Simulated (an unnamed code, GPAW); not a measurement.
**STM contrast on Ta2NS2 MXene monolayer**

Aim: Tersoff-Hamann images of Ta2NS2 MXene monolayer at several biases.

Calculated with GPAW 26.7.0 and the unnamed code; unnamed-code plane waves; layer without images along its normal, relaxation of atoms and in-plane cell, in the first sound run; inputs show where later runs differ.

## Step 1: The structure

The cell holds 5 atoms: 2 S, 2 Ta and 1 N. Its edges and angles: a = 3.155 Å, b = 3.155 Å, c = 24.144 Å, α = 90.0°, β = 90.0°, γ = 120.0°. Vacuum lies along c.

## Step 2: Relaxing the atoms

The atoms are relaxed first, since the surface dipole, and with it the work function, follows the positions of the outer layers.

input.yaml reads:

```yaml
crystal:
  lattice:
    - [3.15458, 0.0, 0.0]
    - [-1.57729, 2.7319464183, 0.0]
    - [0.0, 0.0, 24.1441631042]
  atoms:
    - { symbol: S, position: [0.3333333333, 0.6666666667, 0.3727609013] }
    - { symbol: Ta, position: [0.6666666667, 0.3333333333, 0.4484466197], spin: 1.0 }
    - { symbol: "N", position: [0.0, 0.0, 0.5] }
    - { symbol: Ta, position: [0.3333333333, 0.6666666667, 0.5515533803], spin: 1.0 }
    - { symbol: S, position: [0.6666666667, 0.3333333333, 0.6272390987] }
  periodic: [true, true, false]
magnetization:
  spin_polarized: true
kpoints:
  mp_grid: { grid: [12, 12, 1] }
hamiltonian:
  xc: pbe
scf:
  occupations: { method: fermi_dirac, width: 0.05 }
relax:
  f_tol: 0.01
  max_steps: 90
  cell: {}
```

On the command line:

```console
dft run input.yaml --threads 4 --pin off --max-ram 8192MiB --backend cpu --events-out ev --progress --plain --runs-dir out
```

Numbers of over 12 decimals in the logs are rounded to 6 here.

The program printed:

```text
Warning: crystal.periodic: the lattice vector that does not repeat stood 0.000° off the slab's normal, 24.144 Å along it as the deck builds it. The run solves the slab on a vector along the normal, 36.088 Å long, with every atom where it was (on the deck's vector they left 18.00 Å outside them, and the widest stretch free of ions among them is 1.83 Å). A fractional position that the run reports is one of the run's ce [...]
crystal.periodic: the lattice vector that does not repeat stood 0.000° off the slab's normal, 24.144 Å along it as the deck builds it. The run solves the slab on a vector along the normal, 36.088 Å long, with every atom where it was (on the deck's vector they left 18.00 Å outside them, and the widest stretch free of ions among them is 1.83 Å). A fractional position that the run reports is one of the run's cell, which [...]
Engine: dft, x86_64-unknown-linux-gnu
Pseudopotentials: kind: paw
Pseudopotential: S, paw, valence charge 6, recommended cutoff 420 eV (normal), S.paw
Pseudopotential: Ta, paw, valence charge 13, recommended cutoff 420 eV (normal), Ta.paw
Pseudopotential: N, paw, valence charge 5, recommended cutoff 420 eV (normal), N.paw
Functional definition: PBE
  parameter kappa = 0.804
  parameter beta = 0.066725
  exchange = pbe_x(kappa = kappa, mu = beta*pi^2/3)
  correlation = pbe_c(beta = beta)
Crystal: 5 atoms, lattice volume = 311.014 Å³
Basis set: ecut = 420 eV, 6001 PW (Γ), exchange–correlation on 48×48×486 points (8 copies of the dense FFT grid, shifted against one another)
Bands: 28, of which v1, the nominal top of the filled ones, is band 22 counted from 1 (21 counted from 0)
Symmetry: 12 space group operations
Space group: P-3m1 (ITA 164), of the structure as read, at distance tolerance 6.8e-5 Å
Magnetic group: BNS 164.85 (UNI 1315), of the structure as read, at distance tolerance 6.8e-5 Å
k-points: 19 of 144
Non-local potential: S, projectors of the file, l = 0: 2, l = 1: 2, l = 2: 2
Non-local potential: Ta, projectors of the file, l = 0: 3, l = 1: 2, l = 2: 2, l = 3: 1
Non-local potential: N, projectors of the file, l = 0: 2, l = 1: 2, l = 2: 1
PAW form: soft (Blöchl's): semilocal exchange-correlation on the pseudo side does not see the compensation charge
PAW one-centre angular grid: S, 110 points (default); XC on 64 Gauss nodes
PAW one-centre angular grid: Ta, 590 points (default); XC on 64 Gauss nodes
PAW one-centre angular grid: N, 110 points (default); XC on 64 Gauss nodes
Initial density: superposition of atomic densities (neutral atoms: chi_scale 0, normalization atom)
Starting moments: Σ|m| = 2 μB on 2 of 5 sites
Initial wavefunctions: pseudopotential atomic-orbital guess
Functional: x = pbe(κ = 0.804, μ = 0.219515), c = pbe(β = 0.066725)
SCF iter   1: F=—  HF=-22058.794833 eV  |F-HF|=—  |Δ(HF+E_count)|=         —  Δρ=2.47e-2 (↑2.47e-2 ↓2.11e-2)  dr2=7.93e0  dr2_m=1.26e-1  M=0.713 μB ∫|m|=0.875 μB  β_m=0.30  ethr=3.10e-3  ⟨swp⟩=13.3  Hψ=8268  notcnv=0
Mixer restart at iter 1: flushing history
preconditioner: auto → LDOS  [metal: Δε(μ)=0.066 eV  Ē_g=9.483 eV  σ=0.050 eV  W_gap=0.32  n_scr=22 (ndim 8)  ℏωp=10.9 eV  f_vac=0.723  D(μ)=2.54/eV (n_scr^D=12)]
spin=Collinear: LDOS preconditioning applied to the charge; magnetization (m = ρ↑ − ρ↓) channel mixes plain (no charge-response kernel on spin).
SCF iter   2: F=—  HF=-22057.627386 eV  |F-HF|=—  |Δ(HF+E_count)|=    1.17e0  Δρ=1.70e-2 (↑1.70e-2 ↓1.42e-2)  dr2=3.69e0  dr2_m=8.09e-2  M=0.554 μB ∫|m|=0.734 μB  β_m=0.58  ethr=3.10e-3  ⟨swp⟩=3.0  Hψ=2276  notcnv=0  defer=36
SCF iter   3: F=—  HF=-22056.898410 eV  |F-HF|=—  |Δ(HF+E_count)|=   7.29e-1  Δρ=2.79e-3 (↑2.79e-3 ↓2.71e-3)  dr2=5.73e-2  dr2_m=7.95e-3  M=0.229 μB ∫|m|=0.364 μB  β_m=0.60  ethr=3.10e-3  ⟨swp⟩=4.9  Hψ=2850  notcnv=0  defer=36
SCF iter   4: F=—  HF=-22056.938001 eV  |F-HF|=—  |Δ(HF+E_count)|=         —  Δρ=2.03e-3 (↑2.03e-3 ↓1.76e-3)  dr2=4.44e-3  dr2_m=8.18e-3  M=0.072 μB ∫|m|=0.150 μB  β_m=0.60  ethr=1.33e-4  ⟨swp⟩=4.5  Hψ=2894  notcnv=0  defer=24
SCF iter   5: F=—  HF=-22056.941185 eV  |F-HF|=—  |Δ(HF+E_count)|=   3.18e-3  Δρ=9.35e-4 (↑9.35e-4 ↓8.42e-4)  dr2=5.05e-4  dr2_m=2.08e-3  M=0.038 μB ∫|m|=0.085 μB  β_m=0.80  ethr=1.03e-5  ⟨swp⟩=3.6  Hψ=2487  notcnv=0  defer=24
SCF iter   6: F=—  HF=-22056.942635 eV  |F-HF|=—  |Δ(HF+E_count)|=   1.45e-3  Δρ=2.07e-4 (↑1.37e-4 ↓2.07e-4)  dr2=1.08e-4  dr2_m=7.14e-5  M=0.007 μB ∫|m|=0.020 μB  β_m=0.82  ethr=1.17e-6  ⟨swp⟩=3.5  Hψ=2589  notcnv=0  defer=24
SCF iter   7: F=—  HF=-22056.942690 eV  |F-HF|=—  |Δ(HF+E_count)|=   5.55e-5  Δρ=5.19e-5 (↑5.19e-5 ↓4.77e-5)  dr2=5.22e-6  dr2_m=5.98e-6  M=0.002 μB ∫|m|=0.006 μB  β_m=0.84  ethr=2.52e-7  ⟨swp⟩=3.3  Hψ=2374  notcnv=0  defer=24
SCF iter   8: F=—  HF=-22056.942703 eV  |F-HF|=—  |Δ(HF+E_count)|=   1.28e-5  Δρ=1.39e-5 (↑1.39e-5 ↓1.17e-5)  dr2=7.65e-7  dr2_m=3.05e-7  M=0.000 μB ∫|m|=0.001 μB  β_m=0.83  ethr=1.21e-8  ⟨swp⟩=3.7  Hψ=2704  notcnv=0  defer=24
SCF iter   9: F=—  HF=-22056.942704 eV  |F-HF|=—  |Δ(HF+E_count)|=   8.42e-7  Δρ=3.22e-6 (↑2.84e-6 ↓3.22e-6)  dr2=3.51e-8  dr2_m=2.10e-8  M=-0.000 μB ∫|m|=0.000 μB  β_m=0.90  ethr=1.78e-9  ⟨swp⟩=3.1  Hψ=2303  notcnv=0  defer=24
SCF iter  10: F=—  HF=-22056.942704 eV  |F-HF|=—  |Δ(HF+E_count)|=   1.24e-7  Δρ=7.71e-7 (↑7.71e-7 ↓5.90e-7)  dr2=2.81e-9  dr2_m=1.05e-9  M=-0.000 μB ∫|m|=0.000 μB  β_m=0.95  ethr=8.17e-11  ⟨swp⟩=3.7  Hψ=2674  notcnv=0  defer=24
SCF iter  11: F=—  HF=-22056.942704 eV  |F-HF|=—  |Δ(HF+E_count)|=   1.96e-8  Δρ=1.86e-7 (↑1.86e-7 ↓1.75e-7)  dr2=7.48e-11  dr2_m=6.83e-11  M=-0.000 μB ∫|m|=0.000 μB  β_m=0.95  ethr=6.54e-12  ⟨swp⟩=3.6  Hψ=2408  notcnv=0  defer=24
SCF iter  12: F=-22056.942704 eV  HF=-22056.942704 eV  |F-HF|=9.46e-11  |Δ(HF+E_count)|=  5.31e-10  Δρ=5.66e-8 (↑2.90e-8 ↓5.66e-8)  dr2=1.90e-11  dr2_m=3.61e-12  M=-0.000 μB ∫|m|=0.000 μB  ethr=1.00e-12  ⟨swp⟩=1.4  Hψ=3564  notcnv=0
WARN: the starting moments were not kept: the SCF closed with an absolute magnetisation of 3.0e-6 μB, where they sum to 2 μB in size (2 sites). That is at most 0.1 of that sum. Measured as dr2_m measures the in/out step, that magnetisation stands 8.3e-13 eV from none, at or under the dr2_threshold of 1.0e-7 eV: it is no larger than a step whose dr2_m would equal this threshold. The system may hold no moment; this SCF [...]
SCF 1 converged in 12 iterations: F = -22056.942704 eV  dr2 = 1.90e-11
  greatest PAW one-centre occupation: 0.999 electrons in one spin orbital (limit 2), on the Ta atom at site 3 (counted from 0), in its partial waves of l = 0
[...]
SCF 3 converged in 11 iterations: F = -22057.738844 eV  dr2 = 1.47e-10
relax step   3: F+E_penalty+E_count = -22057.73884443 eV  Δ(F+E_penalty+E_count) = -2.542e-1 eV  max|allowed force component| = 9.098e-1 eV/Å  Δτ_max = 0.1951 Å  P = +0.896 N/m  Ω = 345.067 Å³  energy of the carried Pulay correction = -7.888e-3 eV  fix = [c, alpha, beta]  reactions: c +0.000 N/m  (11 SCF iters, dr2 threshold 5.00e-7 eV, accepted)
[...]
relax step   4: F+E_penalty+E_count = -22057.77940492 eV  Δ(F+E_penalty+E_count) = -4.056e-2 eV  max|allowed force component| = 1.167e-1 eV/Å  Δτ_max = 0.0569 Å  P = -0.156 N/m  Ω = 341.827 Å³  energy of the carried Pulay correction = -7.173e-3 eV  fix = [c, alpha, beta]  reactions: c -0.000 N/m  (9 SCF iters, dr2 threshold 5.00e-7 eV, accepted)
[...]
relax step   5: F+E_penalty+E_count = -22057.78091061 eV  Δ(F+E_penalty+E_count) = -1.506e-3 eV  max|allowed force component| = 4.744e-3 eV/Å  Δτ_max = 0.0139 Å  P = -0.028 N/m  Ω = 342.660 Å³  energy of the carried Pulay correction = -7.357e-3 eV  fix = [c, alpha, beta]  reactions: c -0.000 N/m  (8 SCF iters, dr2 threshold 5.00e-7 eV, accepted)
[...]
relax step   6: F+E_penalty+E_count = -22057.79391120 eV  Δ(F+E_penalty+E_count) = -1.300e-2 eV  max|allowed force component| = 4.053e-3 eV/Å  Δτ_max = 0.0000 Å  P = +0.182 N/m  Ω = 342.660 Å³  fix = [c, alpha, beta]  reactions: c +0.000 N/m  stress off target by 1.82e-1 N/m on what of the cell is left free  SCF on the basis re-selected at this cell (its energy is not comparable with the rows above)  (9 SCF iters)
[...]
relax step   7: F+E_penalty+E_count = -22057.79389568 eV  Δ(F+E_penalty+E_count) = +1.552e-5 eV  max|allowed force component| = 1.605e-3 eV/Å  Δτ_max = 0.0007 Å  P = +0.024 N/m  Ω = 343.023 Å³  energy of the carried Pulay correction = -7.593e-5 eV  fix = [c, alpha, beta]  reactions: c +0.000 N/m  (7 SCF iters, dr2 threshold 3.19e-8 eV, accepted)
iter 1 solved again at ethr=1.47e-7 eV; its pass at ethr=3.10e-3 eV (dr2=6.30e-5 eV) is discarded
SCF iter   1: F=—  HF=-22057.793652 eV  |F-HF|=—  |Δ(HF+E_count)|=         —  Δρ=8.03e-6 (↑8.03e-6 ↓8.03e-6)  dr2=1.97e-8  dr2_m=5.50e-12  M=0.000 μB ∫|m|=0.000 μB  β_m=0.65  ethr=1.47e-7  ⟨swp⟩=7.2  Hψ=14514  notcnv=0
eigensolver tolerance schedule: the retry pair's looser diagonalisation over-reported the residual by 3205.84 of it (diagonalisation noise at 0.18 of the residual, at the tolerance the schedule requests for it); recorded, not acted on — ethr = c·dr2/N_el stays at c = 1.0e-1
preconditioner: auto → Resta (q_TF=auto, 1.930 Å⁻¹)  ε∞=2.4  [insulator: Δε(μ)=0.175 eV  Ē_g=8.889 eV  σ=0.050 eV  W_gap=0.61  n_scr=22 (ndim 8)  ℏωp=10.4 eV  f_vac=0.748  D(μ)=1.19/eV (n_scr^D=8)  ε∞_Penn≈2.4  vacuum switching on, ρ_ref=5.7e-3 e/Å³]
spin=Collinear: Resta preconditioning applied to the charge; magnetization (m = ρ↑ − ρ↓) channel mixes plain (no charge-response kernel on spin).
SCF iter   2: F=—  HF=-22057.793885 eV  |F-HF|=—  |Δ(HF+E_count)|=   2.33e-4  Δρ=2.82e-6 (↑2.82e-6 ↓2.82e-6)  dr2=2.94e-9  dr2_m=1.55e-12  M=-0.000 μB ∫|m|=0.000 μB  β_m=0.62  ethr=4.57e-11  ⟨swp⟩=6.0  Hψ=4190  notcnv=0
SCF iter   3: F=—  HF=-22057.793946 eV  |F-HF|=—  |Δ(HF+E_count)|=   6.04e-5  Δρ=4.00e-7 (↑3.99e-7 ↓4.00e-7)  dr2=9.31e-10  dr2_m=2.26e-13  M=-0.000 μB ∫|m|=0.000 μB  β_m=0.55  ethr=6.84e-12  ⟨swp⟩=5.1  Hψ=2526  notcnv=0
SCF iter   4: F=—  HF=-22057.793954 eV  |F-HF|=—  |Δ(HF+E_count)|=   8.78e-6  Δρ=9.36e-8 (↑9.36e-8 ↓8.60e-8)  dr2=2.46e-10  dr2_m=1.06e-13  M=-0.000 μB ∫|m|=0.000 μB  β_m=0.46  ethr=2.16e-12  ⟨swp⟩=4.7  Hψ=2426  notcnv=0
SCF iter   5: F=—  HF=-22057.793954 eV  |F-HF|=—  |Δ(HF+E_count)|=   1.61e-7  Δρ=3.46e-8 (↑3.46e-8 ↓2.81e-8)  dr2=2.97e-11  dr2_m=7.75e-14  M=-0.000 μB ∫|m|=0.000 μB  β_m=0.73  ethr=1.00e-12  ⟨swp⟩=2.6  Hψ=1460  notcnv=0
SCF iter   6: F=-22057.793955 eV  HF=-22057.793955 eV  |F-HF|=5.12e-9  |Δ(HF+E_count)|=   4.95e-8  Δρ=9.78e-9 (↑9.78e-9 ↓8.54e-9)  dr2=4.53e-12  dr2_m=3.86e-15  M=-0.000 μB ∫|m|=0.000 μB  ethr=1.00e-12  ⟨swp⟩=9.1  Hψ=7530  notcnv=0
the starting moments were not kept: the SCF closed with an absolute magnetisation of 1.2e-7 μB, where they sum to 2 μB in size (2 sites). That is at most 0.1 of that sum. Measured as dr2_m measures the in/out step, that magnetisation stands 1.0e-15 eV from none, at or under the dr2_threshold of 1.9e-11 eV: it is no larger than a step whose dr2_m would equal this threshold.
SCF 8 converged in 6 iterations: F = -22057.793955 eV  dr2 = 4.53e-12
relax step   8: F+E_penalty+E_count = -22057.79395454 eV  Δ(F+E_penalty+E_count) = -5.886e-5 eV  max|allowed force component| = 1.608e-3 eV/Å  Δτ_max = 0.0000 Å  P = +0.025 N/m  Ω = 343.023 Å³  fix = [c, alpha, beta]  reactions: c +0.000 N/m  stress off target by 2.47e-2 N/m on what of the cell is left free  SCF on the basis re-selected at this cell (its energy is not comparable with the rows above)  (6 SCF iters)
basis re-selected at this cell: Δ(F+E_penalty+E_count) = -5.886e-5 eV, ΔP = +0.000 N/m vs the last step (what re-selecting the basis moved, of the pressure what is left beyond the Pulay correction that the steps carried, after the strain that the cell walked since its last selection, with what the two solves' SCF thresholds leave and, on support functions, any second-order correction that the steps lacked; it is no m [...]
SCF converged after 6 iterations
Magnetization: -0.0000 μB (21.5000 up, 21.5000 down)
Absolute magnetization: 0.0000 μB (∫|ρ↑−ρ↓|, with the PAW one-centre terms)
Spin contamination: 0.0000 ħ² per cell (⟨S²⟩ above its minimum at these occupations)
Per-site moments (μB) at R_I (Å): [(1.3984379370111398e-8, 1.025056), (-1.328528724105148e-8, 0.918120), (1.5843135135226075e-8, 0.918120), (-1.3285287297784819e-8, 0.918120), (1.3984379192695848e-8, 1.025056)]
Free energy (F): -22057.793955 eV
Harris-Foulkes:  -22057.793955 eV  (|F-HF|=5.12e-9)
Internal energy: -22057.783849 eV  (E = F + TS)
E sigma→0 (E₀):  -22057.788902 eV
Entropy (-TS):   -0.010106 eV (-2.021 meV/atom)
Fermi energy:    -5.083646 eV
--- Per-component energies (eV) ---
  E_band       = -1099.983329
  E_kinetic    = 1078.297513
  E_local      = -124775.540983  (includes V_loc(G=0)·N_el)
  E_nonlocal   = 131.019128
  E_hartree    = 61691.488404
  E_xc         = -692.841219
  E_vxc        = -661.554882  (∫ρ·V_xc dr)
  E_paw        = -18121.108106  (= ΣΔE_a)
  E_vpaw       = -255.181082  (= ΣTr[D̂ρ^β])
  E_aug_tail   = 0.000370  (compensation charges beyond the density's cutoff)
  E_ewald      = 58630.901045
  E_smearing   = -0.010106  (= −TS)
  E_closure    = 0.000000  (closes the sum)
  Σ components = -22057.793955   (vs F -22057.793955, Δ=0.00e0)
--- Forces (eV/Å), atoms counted from 1 ---
  atom   1  S     -0.00000000     0.00000000     0.00014543
  atom   2  Ta    -0.00000000    -0.00000000    -0.00160754
  atom   3  N     -0.00000000     0.00000000     0.00000000
  atom   4  Ta    -0.00000000     0.00000000     0.00160754
  atom   5  S      0.00000000    -0.00000000    -0.00014543
  max |Σ_I F_I| component: 1.27e-17 eV/Å
--- 2D stress c σ (N/m, compression-positive) ---
        0.024657       0.000000      -0.000000
        0.000000       0.024657      -0.000000
       -0.000000      -0.000000       0.000000
  P = ½ c Tr σ = 0.0247 N/m
--- Relaxed structure (6 steps of the walk, 6 accepted, 2 SCFs on fresh bases) ---
  F+E_penalty+E_count = -22057.79395454 eV   max|allowed force component| = 1.608e-3 eV/Å   (the final SCF, on the basis selected at the relaxed cell)
  cell:  # Å, volume = 343.0227 Å³
    - [3.312934, 0.0, 0]
    - [-1.656467, 2.869085, 0]
    - [0, 0, 36.088326]
  atoms:
    - { symbol: S, position: [0.333333, 0.666667, 0.259018] }
    - { symbol: Ta, position: [0.666667, 0.333333, 0.302976] }
    - { symbol: N, position: [0, 0, 0.334515] }
    - { symbol: Ta, position: [0.333333, 0.666667, 0.366053] }
    - { symbol: S, position: [0.666667, 0.333333, 0.410012] }
```

The job ended after 57 s (4 threads of Intel Xeon 6975P-C (Granite Rapids), shared host; peak memory 0.93 GiB).

The steps of the relaxation:

```csv
step,energy less that of the first step (eV),largest force component (eV/Å),volume (Å³)
1,0.0000,2.2617,311.01
2,-0.5420,0.9525,317.93
3,-0.7961,0.9098,345.07
4,-0.8367,0.1167,341.83
5,-0.8382,0.0047,342.66
6*,-0.8512,0.0041,342.66
7,-0.8512,0.0016,343.02
8*,-0.8513,0.0016,343.02
```

Relaxation steps marked * repeat the geometry before them on a plane-wave basis chosen anew for their cell, so energy and pressure can jump there.

The run keeps the 12 symmetry operations that it works with, so distortions that break them were not tested.

```csv
cell as run,before,after,change
a (Å),3.155,3.313,+5.0 %
b (Å),3.155,3.313,+5.0 %
```

The atoms that moved most (Å, along periodic axes as changes of fractional coordinates times the final cell, across vacuum about the mean position):

```csv
atom,dx,dy,dz,length
S5,0.000,0.000,-0.348,0.348
S1,0.000,0.000,0.348,0.348
Ta4,0.000,0.000,-0.107,0.107
Ta2,0.000,0.000,0.107,0.107
```

The relaxed structure:

```cif
data_structure
_symmetry_space_group_name_H-M 'P 1'
_symmetry_Int_Tables_number 1
_cell_length_a 3.3129
_cell_length_b 3.3129
_cell_length_c 36.0883
_cell_angle_alpha 90.000
_cell_angle_beta 90.000
_cell_angle_gamma 120.000
_cell_volume 343.02
loop_
_atom_site_label
_atom_site_type_symbol
_atom_site_fract_x
_atom_site_fract_y
_atom_site_fract_z
_atom_site_occupancy
S1 S 0.33333 0.66667 0.25902 1
Ta2 Ta 0.66667 0.33333 0.30298 1
N3 N 0.00000 0.00000 0.33451 1
Ta4 Ta 0.33333 0.66667 0.36605 1
S5 S 0.66667 0.33333 0.41001 1
```

This step gave:

```
free energy         : -22057.7940 eV
smearing term TS    : 0.01011 eV
symmetry operations : 12
```

The relaxation lowered the energy of the cell by 0.851 eV.

[end of part 1 of 4]

[Logs are printed without paths, hosts, clocks, repeated set-up lines and the standing remarks that a program may print on its own settings, such as how far it seeks lower states.]

[Hosts, paths, dates, database ids (printed as entryN), source tags and the programs' standing remarks are cut or masked in the printed files.]
